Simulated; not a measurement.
Computed results, one entry a study.

**A hypothetical structure for MgMn2Si2**

Symmetry: P-3m1, No. 164, trigonal system. The conventional cell has a = 3.913 Å, b = 3.913 Å, c = 6.188 Å, α = 90.00°, β = 90.00°, γ = 120.00°. Nearest to Mn lie 4 Si at 2.33 to 2.36 Å. Nearest to Si lie 4 Mn at 2.33 to 2.36 Å and 3 Mg at 2.78 Å. Nearest to Mg lie 6 Si at 2.78 Å. Farther neighbours are not listed.

```yaml
method: DFT, PBE, plane-wave PAW, files of the set soft_1, scalar-relativistic, ferromagnetic start, cell and ions relaxed at zero pressure; PAW set soft_1 (and 1 further level or step)
program: unnamed code
settings_of_one_run: cutoff 420 eV, 8×8×4 k-mesh, Fermi-Dirac occupations, smearing width 0.05 eV, collinear spin, PAW set soft 1, starting moments 4 4 0 0 0 μB
cost: 2 runs, 35 s in all on 4 threads of Arm Neoverse V2, shared host (the runs of this entry)
notes: The run is spin-polarised, with a total moment of 4.25 μB a cell (absolute 5.11). Bands cross the Fermi level, so it is a metal or semimetal at this level.
space_group_relaxed: P-3m1
conventional_cell: a = 3.913, b = 3.913, c = 6.188 Å; α = 90.0°, β = 90.0°, γ = 120.0°
volume_per_atom: 16.41 Å³ (guess 17.41)
total_moment: 4.25 μB in the cell of 5 atoms
```

MgMn2Si2 relaxes to P-3m1 with a = 3.913, b = 3.913 and c = 6.188 Å. The guessed volume was 6 % too large.

[Logs are printed without paths, hosts, clocks, repeated set-up lines and the standing remarks that a program may print on its own settings, such as how far it seeks lower states.]

[Hosts, paths, dates, database ids (printed as entryN), source tags and the programs' standing remarks are cut or masked in the printed files.]
